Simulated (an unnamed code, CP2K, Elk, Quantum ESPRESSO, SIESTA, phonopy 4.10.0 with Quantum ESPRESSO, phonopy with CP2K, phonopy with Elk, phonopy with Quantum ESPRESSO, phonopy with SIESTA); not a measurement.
## BiP (Fm-3m): zone-centre modes from displaced atoms

Aim: the zone-centre modes of BiP (Fm-3m) from the forces on displaced atoms, in more than one program.

Main program and level: Quantum ESPRESSO 7.5; DFT LDA, scalar-relativistic, plane waves, JTH PAW pseudopotentials (first level).

The structure was built from a prototype and need not be the compound's stable phase.

## 1. Set-up

It takes space group Fm-3m (No. 225, cubic). Conventional cell: a = 5.960 Å, b = 5.960 Å, c = 5.960 Å, α = 90.00°, β = 90.00°, γ = 90.00°. Nearest to Bi lie 6 P at 2.98 Å. Nearest to P lie 6 Bi at 2.98 Å. Farther neighbours are not listed.

## 2. A probe with smearing

A cheap run with smearing and empty bands tells whether the crystal has a gap, which sets the smearing width and the k meshes later on.

This step: DFT LDA, scalar-relativistic, plane waves, PAW; PAW set soft_1 (unnamed code).

Input file input.yaml:

```yaml
crystal:
  lattice:
    - [0.0, 2.98, 2.98]
    - [2.98, 0.0, 2.98]
    - [2.98, 2.98, 0.0]
  atoms:
    - { symbol: Bi, position: [0.0, 0.0, 0.0] }
    - { symbol: P, position: [0.5, 0.5, 0.5] }
kpoints:
  mp_grid: { grid: [6, 6, 6] }
hamiltonian:
  xc: lda
  pseudopotentials: { kind: paw, paw: { folder: soft_1 }, xc_functional: pbe }
scf:
  occupations: { method: gaussian, width: 0.1 }
output:
  forces: true
  stress: true
  eigenvalues: true
```

Launch:

```bash
dft run input.yaml --threads 2 --pin off --max-ram 5120MiB --backend cpu --events-out ev --progress --plain --runs-dir out
```

Numbers of over 12 decimals in the logs are rounded to 6 here.

Output:

```text
Engine: dft, x86_64-unknown-linux-gnu
Pseudopotentials: kind: paw
Pseudopotential: Bi, paw, valence charge 15, recommended cutoff 420 eV (normal), soft_1/Bi.paw
Pseudopotential: P, paw, valence charge 5, recommended cutoff 420 eV (normal), soft_1/P.paw
Functional definition: SPW92
  exchange = slater_x
  correlation = pw_c
Crystal: 2 atoms, lattice volume = 52.927 Å³
Basis set: ecut = 420 eV, 1037 PW (Γ)
Bands: 14, of which v1, the nominal top of the filled ones, is band 10 counted from 1 (9 counted from 0)
Symmetry: 48 space group operations
Space group: Fm-3m (ITA 225), of the structure as read, at distance tolerance 3.8e-5 Å
k-points: 16 of 216
Non-local potential: Bi, projectors of the file, l = 0: 2, l = 1: 2, l = 2: 2, l = 3: 1
Non-local potential: P, projectors of the file, l = 0: 2, l = 1: 2, l = 2: 1
PAW form: soft (Blöchl's): semilocal exchange-correlation on the pseudo side does not see the compensation charge
[...]
E_ewald      = -1582.119311
  E_core_change = 0.112531  (= ΣΔE_core)
  E_smearing   = -0.003284  (= −TS)
  E_closure    = -0.000000  (closes the sum)
  Σ components = -12813.474704   (vs F -12813.474704, Δ=0.00e0)
--- Forces (eV/Å), atoms counted from 1 ---
  atom   1  Bi     0.00000000    -0.00000000    -0.00000000
  atom   2  P      0.00000000    -0.00000000     0.00000000
  max |Σ_I F_I| component: 3.19e-30 eV/Å
--- Stress (GPa, compression-positive) ---
       -7.248286       0.000000       0.000000
       -0.000000      -7.248286      -0.000000
        0.000000       0.000000      -7.248286
  P = ⅓ Tr σ = -7.2483 GPa (-72.483 kbar)
--- Band table (eV; the first three rows and the last of 16) ---
  k-point 0: bands = [... 6 lower, 2.8566, 7.3063, 7.3063, 7.3063, 12.5264, 12.5264, 12.5264, 14.5198]
  k-point 1: bands = [... 6 lower, 1.9535, 7.3891, 7.3891, 7.6866, 11.3203, 11.4160, 11.4160, 14.4650]
  k-point 2: bands = [... 6 lower, 0.1606, 7.7027, 7.7027, 8.2101, 9.8079, 9.8421, 9.8421, 15.5471]
  k-point 15: bands = [... 6 lower, -0.2465, 3.7472, 4.7559, 7.2758, 11.1438, 12.8994, 14.5541, 14.7146]
[key lines of the parts left out:]
SCF converged after 6 iterations
Free energy (F): -12813.474704 eV
Fermi energy:    8.812315 eV
```

Wall time 0.26 s (2 threads of AMD EPYC 9B45 (Zen 5), shared host); peak memory 0.33 GiB; 0.41 s of CPU time.

Numbers from this step:

```
pressure          : -7.248 GPa
volume per atom   : 26.46 Å³
gap on the k-mesh : 0.03825 eV
```

A gap of 0.038 eV on this mesh is too small to trust, so smearing is kept; the start stands at -7.2 GPa.

## 3. The level's own cell, Quantum ESPRESSO LDA

A level has its own equilibrium cell, which is sought here; levels that aren't relaxed below take the first one's cell. Plane waves with JTH PAW potentials: the basis doesn't move with the atoms and converges with the cutoff.

This step: DFT LDA, scalar-relativistic, plane waves, JTH PAW pseudopotentials (Quantum ESPRESSO 7.5).

Input file relax.py:

```python
import os
import numpy as np
from ase.io import read, write
from ase.calculators.espresso import Espresso, EspressoProfile
from ase.constraints import FixSymmetry
from ase.optimize import BFGS
from ase.filters import FrechetCellFilter

def calculator(label):
    return Espresso(profile=EspressoProfile(command='mpirun -n 2 pw.x -nk 2', pseudo_dir=os.path.abspath('pseudo')), directory=label,
                    pseudopotentials={'Bi': 'Bi.upf', 'P': 'P.upf'}, kpts=(12, 12, 12),
                    input_data=dict(ecutwfc=54.0, ecutrho=270.0, occupations='smearing', smearing='fd', degauss=0.00735, conv_thr=1e-10,
                                    mixing_beta=0.7, electron_maxstep=200, tprnfor=True, tstress=True))

atoms = read('POSCAR')
atoms.set_constraint(FixSymmetry(atoms, symprec=1e-3))
atoms.calc = calculator('relax')
opt = BFGS(FrechetCellFilter(atoms), trajectory='relax.traj')
if not opt.run(fmax=0.002, steps=80):
    raise RuntimeError('relaxation not converged')
print('cell', atoms.cell.cellpar().round(4), 'volume per atom', round(atoms.get_volume() / len(atoms), 4))
```

Input file POSCAR:

```
Bi P 
 1.0000000000000000
     0.0000000000000000    2.9800000000000000    2.9800000000000000
     2.9800000000000000    0.0000000000000000    2.9800000000000000
     2.9800000000000000    2.9800000000000000    0.0000000000000000
 Bi  P  
   1   1
Direct
  0.0000000000000000  0.0000000000000000 -0.0000000000000000
  0.5000000000000000  0.5000000000000000  0.5000000000000000
```

Launch:

```bash
python relax.py
```

Output:

```text
[clock times left out]
Step          Energy          fmax
BFGS:    0   -12746.142865        1.274271
BFGS:    1   -12746.202716        1.018481
BFGS:    2   -12746.287169        0.188725
BFGS:    3   -12746.291776        0.020363
BFGS:    4   -12746.291629        0.000625
cell [ 4.0482  4.0482  4.0482 60.     60.     60.    ] volume per atom 23.455
```

Relaxation path:

| step | energy less that of the first step (eV) | volume (Å³) |
| --- | --- | --- |
| 1 | 0.0000 | 52.93 |
| 2 | -0.0599 | 51.50 |
| 3 | -0.1443 | 46.20 |
| 4 | -0.1489 | 46.99 |
| 5 | -0.1488 | 46.91 |

```csv
"conventional cell, symmetrised",before,after,change
a (Å),5.960,5.725,-3.9 %
b (Å),5.960,5.725,-3.9 %
c (Å),5.960,5.725,-3.9 %
volume (Å³/atom),26.46,23.45,-11.4 %
```

Final coordinates:

```
CELL_PARAMETERS angstrom
0.00000 2.86250 2.86250
2.86250 0.00000 2.86250
2.86250 2.86250 0.00000
ATOMIC_POSITIONS crystal
Bi 0.00000 0.00000 0.00000
P 0.50000 0.50000 0.50000
```

Numbers from this step:

- volume per atom: 23.45 Å³

The cutoff is raised for this step, since the stress converges more slowly than the forces and a low one would shrink the cell.

## 4. Forces on displaced atoms, Quantum ESPRESSO LDA (own cell)

At the zone centre all cells move alike, so single atoms of the unit cell are moved, by 0.02 Å along the few directions that symmetry leaves unlike.

Input file forces.py:

```python
import os
import numpy as np
from ase.io import read, write
from ase.calculators.espresso import Espresso, EspressoProfile
from glob import glob

def calculator(label):
    return Espresso(profile=EspressoProfile(command='mpirun -n 2 pw.x -nk 2', pseudo_dir=os.path.abspath('pseudo')), directory=label,
                    pseudopotentials={'Bi': 'Bi.upf', 'P': 'P.upf'}, kpts=(12, 12, 12),
                    input_data=dict(ecutwfc=40.0, ecutrho=200.0, occupations='smearing', smearing='fd', degauss=0.00735, conv_thr=1e-10,
                                    mixing_beta=0.7, electron_maxstep=200, tprnfor=True, tstress=False))

forces = []
for name in sorted(glob('POSCAR-*')):
    atoms = read(name, format='vasp')
    atoms.calc = calculator(name.replace('POSCAR', 'disp'))
    forces.append(atoms.get_forces())
    print(name, 'energy', round(atoms.get_potential_energy(), 6), 'eV  largest force', round(float(abs(forces[-1]).max()), 5), 'eV/A', flush=True)
np.save('forces.npy', np.array(forces))
```

Input file POSCAR:

```
Bi P 
 1.0000000000000000
     0.0000000000000000    2.8624963999999986    2.8624963999999999
     2.8624963999999999    0.0000000000000000    2.8624963999999995
     2.8624963999999999    2.8624963999999991    0.0000000000000000
 Bi  P  
   1   1
Direct
  0.0000000000000000  0.0000000000000000  0.0000000000000000
  0.4999999999999999  0.5000000000000000  0.4999999999999999
```

Input file displace.py:

```python
import phonopy
from phonopy.interface.calculator import read_crystal_structure, write_supercells_with_displacements

cell, info = read_crystal_structure('POSCAR', interface_mode='vasp')
ph = phonopy.Phonopy(cell, supercell_matrix=[1, 1, 1], primitive_matrix='P')
ph.generate_displacements(distance=0.02)
write_supercells_with_displacements('vasp', ph.supercell, ph.supercells_with_displacements)
ph.save('phonopy_disp.yaml')
print(len(ph.supercells_with_displacements), 'displaced supercells of', len(ph.supercell), 'atoms')
```

Launch:

```bash
python displace.py
python forces.py
```

Output:

```text
POSCAR-001 energy -12746.264561 eV  largest force 0.03265 eV/A
POSCAR-002 energy -12746.264561 eV  largest force 0.03279 eV/A
```

The largest force component is 0.033 eV/Å. The forces are taken at 40 Ry, well under the cutoff of the relaxation, so they carry a larger basis error.

## 5. From forces to phonons, Quantum ESPRESSO LDA (own cell)

Forces over shifts give the constants, symmetry fills in the rest, and the drift of the forces is removed so that the acoustic modes vanish at Γ.

Input file phonons.py:

```python
import numpy as np
import phonopy

ph = phonopy.load('phonopy_disp.yaml', produce_fc=False, is_nac=False)
f = np.load('forces.npy')
ph.forces = f - f.mean(axis=1, keepdims=True)
ph.produce_force_constants()
ph.symmetrize_force_constants()
ph.run_qpoints([[0, 0, 0]])
print('THz', np.round(ph.qpoints.frequencies[0], 3))
ph.set_irreps([0, 0, 0], degeneracy_tolerance=0.05)
ph.show_irreps()
```

Launch:

```bash
python phonons.py
```

Output:

```text
THz [-4.579 -4.579 -4.579 -0.    -0.    -0.   ]

-------------------------------
  Irreducible representations
-------------------------------
q-point: [0. 0. 0.]
Point group: m-3m
Point group at q-point: m-3m

Original rotation matrices:

     1         2         3         4         5         6
 --------  --------  --------  --------  --------  --------
  1  0  0  -1  0  0   1  1  1  -1 -1 -1   0  1  0   0 -1  0
  0  1  0   0 -1  0   0  0 -1   0  0  1   1  0  0  -1  0  0
  0  0  1   0  0 -1  -1  0  0   1  0  0  -1 -1 -1   1  1  1

     7         8         9        10        11        12
 --------  --------  --------  --------  --------  --------
  0  0 -1   0  0  1  -1 -1 -1   1  1  1   0 -1  0   0  1  0
  1  1  1  -1 -1 -1   0  0  1   0  0 -1  -1  0  0   1  0  0
  0 -1  0   0  1  0   0  1  0   0 -1  0   0  0 -1   0  0  1

    13        14        15        16        17        18
 --------  --------  --------  --------  --------  --------
  0  0  1   0  0 -1  -1  0  0   1  0  0   0  0  1   0  0 -1
 -1 -1 -1   1  1  1   0 -1  0   0  1  0   1  0  0  -1  0  0
  1  0  0  -1  0  0   1  1  1  -1 -1 -1   0  1  0   0 -1  0

    19        20        21        22        23        24
 --------  --------  --------  --------  --------  --------
 -1  0  0   1  0  0  -1 -1 -1   1  1  1   0 -1  0   0  1  0
  1  1  1  -1 -1 -1   0  1  0   0 -1  0   0  0 -1   0  0  1
  0  0 -1   0  0  1   1  0  0  -1  0  0   1  1  1  -1 -1 -1

    25        26        27        28        29        30
 --------  --------  --------  --------  --------  --------
  0  1  0   0 -1  0   0  0 -1   0  0  1   1  0  0  -1  0  0
 -1 -1 -1   1  1  1   0 -1  0   0  1  0   0  0  1   0  0 -1
  0  0  1   0  0 -1  -1  0  0   1  0  0  -1 -1 -1   1  1  1

    31        32        33        34        35        36
 --------  --------  --------  --------  --------  --------
  1  1  1  -1 -1 -1   0  1  0   0 -1  0   0  0 -1   0  0  1
[...]
37        38        39        40        41        42
 --------  --------  --------  --------  --------  --------
[...]
43        44        45        46        47        48
 --------  --------  --------  --------  --------  --------
[...]
Transformation matrix:

 0.000  0.500  0.500
 0.500  0.000  0.500
 0.500  0.500  0.000

Rotation matrices after transformation matrix:

     E         i        C4        S4       C4^2       sgh
 --------  --------  --------  --------  --------  --------
[...]
C4        S4       C4^2       sgh       C2        sgd
 --------  --------  --------  --------  --------  --------
[...]
C4^2       sgh       C2        sgd       C3        S6
 --------  --------  --------  --------  --------  --------
[...]
C2        sgd       C3        S6        C4        S4
 --------  --------  --------  --------  --------  --------
[...]
C3        S6        C2        sgd       C3        S6
 --------  --------  --------  --------  --------  --------
[...]
C4        S4        C3        S6        C4        S4
 --------  --------  --------  --------  --------  --------
[...]
0  1  0   0 -1  0   0  0  1   0  0 -1   0  0  1   0  0 -1
  1  0  0  -1  0  0   1  0  0  -1  0  0   0 -1  0   0  1  0

    C3        S6        C2        sgd       C3        S6
 --------  --------  --------  --------  --------  --------
  0 -1  0   0  1  0  -1  0  0   1  0  0   0 -1  0   0  1  0
  0  0  1   0  0 -1   0  0  1   0  0 -1   0  0 -1   0  0  1
 -1  0  0   1  0  0   0  1  0   0 -1  0   1  0  0  -1  0  0

    C2        sgd       C3        S6        C4        S4
 --------  --------  --------  --------  --------  --------
 -1  0  0   1  0  0   0  1  0   0 -1  0   1  0  0  -1  0  0
  0  0 -1   0  0  1   0  0 -1   0  0  1   0  0 -1   0  0  1
  0 -1  0   0  1  0  -1  0  0   1  0  0   0  1  0   0 -1  0

Character table:

  1 (  -4.579): T1u
    ( 3,   0.0) ( 3, 180.0) ( 1,   0.0) ( 1, 180.0) ( 1, 180.0) ( 1,   0.0)
    ( 1,   0.0) ( 1, 180.0) ( 1, 180.0) ( 1,   0.0) ( 1, 180.0) ( 1,   0.0)
    ( 1, 180.0) ( 1,   0.0) ( 1, 180.0) ( 1,   0.0) ( 0,   0.0) ( 0,   0.0)
    ( 1, 180.0) ( 1,   0.0) ( 0,   0.0) ( 0,   0.0) ( 1,   0.0) ( 1, 180.0)
    ( 0,   0.0) ( 0,   0.0) ( 1, 180.0) ( 1,   0.0) ( 0,   0.0) ( 0,   0.0)
    ( 1,   0.0) ( 1, 180.0) ( 0,   0.0) ( 0,   0.0) ( 1,   0.0) ( 1, 180.0)
    ( 0,   0.0) ( 0,   0.0) ( 1, 180.0) ( 1,   0.0) ( 0,   0.0) ( 0,   0.0)
    ( 1, 180.0) ( 1,   0.0) ( 0,   0.0) ( 0,   0.0) ( 1,   0.0) ( 1, 180.0)

  4 (  -0.000): T1u
    ( 3,   0.0) ( 3, 180.0) ( 1,   0.0) ( 1, 180.0) ( 1, 180.0) ( 1,   0.0)
    ( 1,   0.0) ( 1, 180.0) ( 1, 180.0) ( 1,   0.0) ( 1, 180.0) ( 1,   0.0)
    ( 1, 180.0) ( 1,   0.0) ( 1, 180.0) ( 1,   0.0) ( 0,   0.0) ( 0,   0.0)
    ( 1, 180.0) ( 1,   0.0) ( 0,   0.0) ( 0,   0.0) ( 1,   0.0) ( 1, 180.0)
    ( 0,   0.0) ( 0,   0.0) ( 1, 180.0) ( 1,   0.0) ( 0,   0.0) ( 0,   0.0)
    ( 1,   0.0) ( 1, 180.0) ( 0,   0.0) ( 0,   0.0) ( 1,   0.0) ( 1, 180.0)
    ( 0,   0.0) ( 0,   0.0) ( 1, 180.0) ( 1,   0.0) ( 0,   0.0) ( 0,   0.0)
    ( 1, 180.0) ( 1,   0.0) ( 0,   0.0) ( 0,   0.0) ( 1,   0.0) ( 1, 180.0)
```

Worked out from the results:

```yaml
highest_optical_zone_centre_mode_no_lo_to_term: -152.7 cm⁻¹
lowest_optical_zone_centre_mode: -152.7 cm⁻¹
```

No LO-TO term; unit eigenvectors of the mass-weighted matrix. The modes at Γ (shares of kinetic energy by element, %) (negative means imaginary):

```csv
mode,frequency (cm⁻¹),symmetry,Bi %,P %
1,-152.7,T1u,13,87
2,-152.7,T1u,13,87
3,-152.7,T1u,13,87
4,0.0,T1u,87,13
5,0.0,T1u,87,13
6,0.0,T1u,87,13
```

Displacements in mode 2 (-152.7 cm⁻¹), the largest set to 1:
```
Bi1  0.00 -0.11 -0.15
P2   0.00  0.71  1.00
```

The lowest optical mode at Γ is imaginary, 153i cm⁻¹.

## 6. Relaxing the cell, SIESTA LDA TZP

A level has its own equilibrium cell, which is sought here; levels that aren't relaxed below take the first one's cell. Strictly confined atomic orbitals (TZP) keep the basis small; forces then carry an error of the basis and a ripple from the real-space grid.

This step: DFT LDA, numerical atomic orbitals (TZP), PseudoDojo norm-conserving pseudopotentials converted to PSML (SIESTA 5.4.2).

Input file relax.py:

```python
import os
import numpy as np
from ase.io import read, write
from ase.units import Rydberg
from ase.calculators.siesta import Siesta
from ase.calculators.siesta.parameters import Species
from ase.constraints import FixSymmetry
from ase.optimize import BFGS
from ase.filters import FrechetCellFilter

def calculator(label):
    return Siesta(label='siesta', directory=label, command='mpirun -n 2 siesta < PREFIX.fdf > PREFIX.out', xc='PW92', basis_set='TZP',
                  energy_shift=0.005 * Rydberg, mesh_cutoff=800 * Rydberg, spin='non-polarized', pseudo_path=os.path.abspath('pseudo'), symlink_pseudos=True,
                  species=[Species(symbol=e, basis_set='TZP', pseudopotential=e + '.psml') for e in ['Bi', 'P']],
                  fdf_arguments={'kgrid.MonkhorstPack': ['12 0 0 0.0', '0 12 0 0.0', '0 0 12 0.0'], 'SCF.DM.Tolerance': 1e-6, 'MaxSCFIterations': 200, 'SCF.MustConverge': True,
                                 'ElectronicTemperature': '0.1 eV', 'SCF.Mixer.Weight': 0.2, 'SCF.Mixer.History': 8, 'Diag.ParallelOverK': True,
                                 'Grid.CellSampling': ['0.5 0.5 0.0', '0.5 0.0 0.5', '0.0 0.5 0.5']})

atoms = read('POSCAR')
atoms.set_constraint(FixSymmetry(atoms, symprec=1e-3))
atoms.calc = calculator('relax')
opt = BFGS(FrechetCellFilter(atoms), trajectory='relax.traj')
if not opt.run(fmax=0.002, steps=80):
    raise RuntimeError('relaxation not converged')
print('cell', atoms.cell.cellpar().round(4), 'volume per atom', round(atoms.get_volume() / len(atoms), 4))
```

POSCAR is that of step 4.

Launch:

```bash
python relax.py
```

Output:

```text
[clock times left out]
Step          Energy          fmax
BFGS:    0    -2417.591627        0.170971
BFGS:    1    -2417.592706        0.125087
BFGS:    2    -2417.593953        0.002343
BFGS:    3    -2417.593954        0.000039
cell [ 4.0669  4.0669  4.0669 60.     60.     60.    ] volume per atom 23.7819
```

Step by step:

```csv
step,energy less that of the first step (eV),volume (Å³)
1,0.0000,46.91
2,-0.0011,47.08
3,-0.0023,47.55
4,-0.0023,47.56
```

```
conventional cell, symmetrised  before  after  change
                         a (Å)   5.725  5.751  +0.5 %
                         b (Å)   5.725  5.751  +0.5 %
                         c (Å)   5.725  5.751  +0.5 %
              volume (Å³/atom)   23.45  23.78  +1.4 %
```

Final coordinates:

```
Bi P
1.0
     0.00000    2.87573    2.87573
     2.87573    0.00000    2.87573
     2.87573    2.87573    0.00000
Bi P
1 1
Direct
  0.00000 0.00000 0.00000
  0.50000 0.50000 0.50000
```

Worked out from the results:

* volume per atom: 23.78 Å³

Its volume is 1.4 % above that of the first level.

## 7. Forces on displaced atoms, SIESTA LDA TZP (own cell)

Input file forces.py:

```python
import os
import numpy as np
from ase.io import read, write
from ase.units import Rydberg
from ase.calculators.siesta import Siesta
from ase.calculators.siesta.parameters import Species
from glob import glob

def calculator(label):
    return Siesta(label='siesta', directory=label, command='mpirun -n 2 siesta < PREFIX.fdf > PREFIX.out', xc='PW92', basis_set='TZP',
                  energy_shift=0.005 * Rydberg, mesh_cutoff=800 * Rydberg, spin='non-polarized', pseudo_path=os.path.abspath('pseudo'), symlink_pseudos=True,
                  species=[Species(symbol=e, basis_set='TZP', pseudopotential=e + '.psml') for e in ['Bi', 'P']],
                  fdf_arguments={'kgrid.MonkhorstPack': ['12 0 0 0.0', '0 12 0 0.0', '0 0 12 0.0'], 'SCF.DM.Tolerance': 1e-6, 'MaxSCFIterations': 200, 'SCF.MustConverge': True,
                                 'ElectronicTemperature': '0.1 eV', 'SCF.Mixer.Weight': 0.2, 'SCF.Mixer.History': 8, 'Diag.ParallelOverK': True,
                                 'Grid.CellSampling': ['0.5 0.5 0.0', '0.5 0.0 0.5', '0.0 0.5 0.5']})

forces = []
for name in sorted(glob('POSCAR-*')):
    atoms = read(name, format='vasp')
    atoms.calc = calculator(name.replace('POSCAR', 'disp'))
    forces.append(atoms.get_forces())
    print(name, 'energy', round(atoms.get_potential_energy(), 6), 'eV  largest force', round(float(abs(forces[-1]).max()), 5), 'eV/A', flush=True)
np.save('forces.npy', np.array(forces))
```

Input file POSCAR:

```
Bi P 
 1.0000000000000000
     0.0000000000000000    2.8757343999999994    2.8757344000000002
     2.8757343999999994    0.0000000000000000    2.8757344000000007
     2.8757343999999994    2.8757343999999998    0.0000000000000000
 Bi  P  
   1   1
Direct
  0.0000000000000000 -0.0000000000000000  0.0000000000000000
  0.5000000000000001  0.5000000000000000  0.4999999999999999
```

displace.py is that of step 4.

Launch:

```bash
python displace.py
python forces.py
```

Output:

```text
POSCAR-001 energy -2417.580299 eV  largest force 0.0337 eV/A
POSCAR-002 energy -2417.580298 eV  largest force 0.0337 eV/A
```

Worked out from the results:

- net force left over, by displaced cell: 4.00e-5, 2.00e-5 eV/Å

The largest force component is 0.034 eV/Å.

(Part 1 of 2 ends here.)

[Host names and launcher messages were left out of these logs when they were recorded.]

[Logs are printed without paths, hosts, clocks, repeated set-up lines and the standing remarks that a program may print on its own settings, such as how far it seeks lower states.]

[Hosts, paths, dates, database ids (printed as entryN), source tags and the programs' standing remarks are cut or masked in the printed files.]
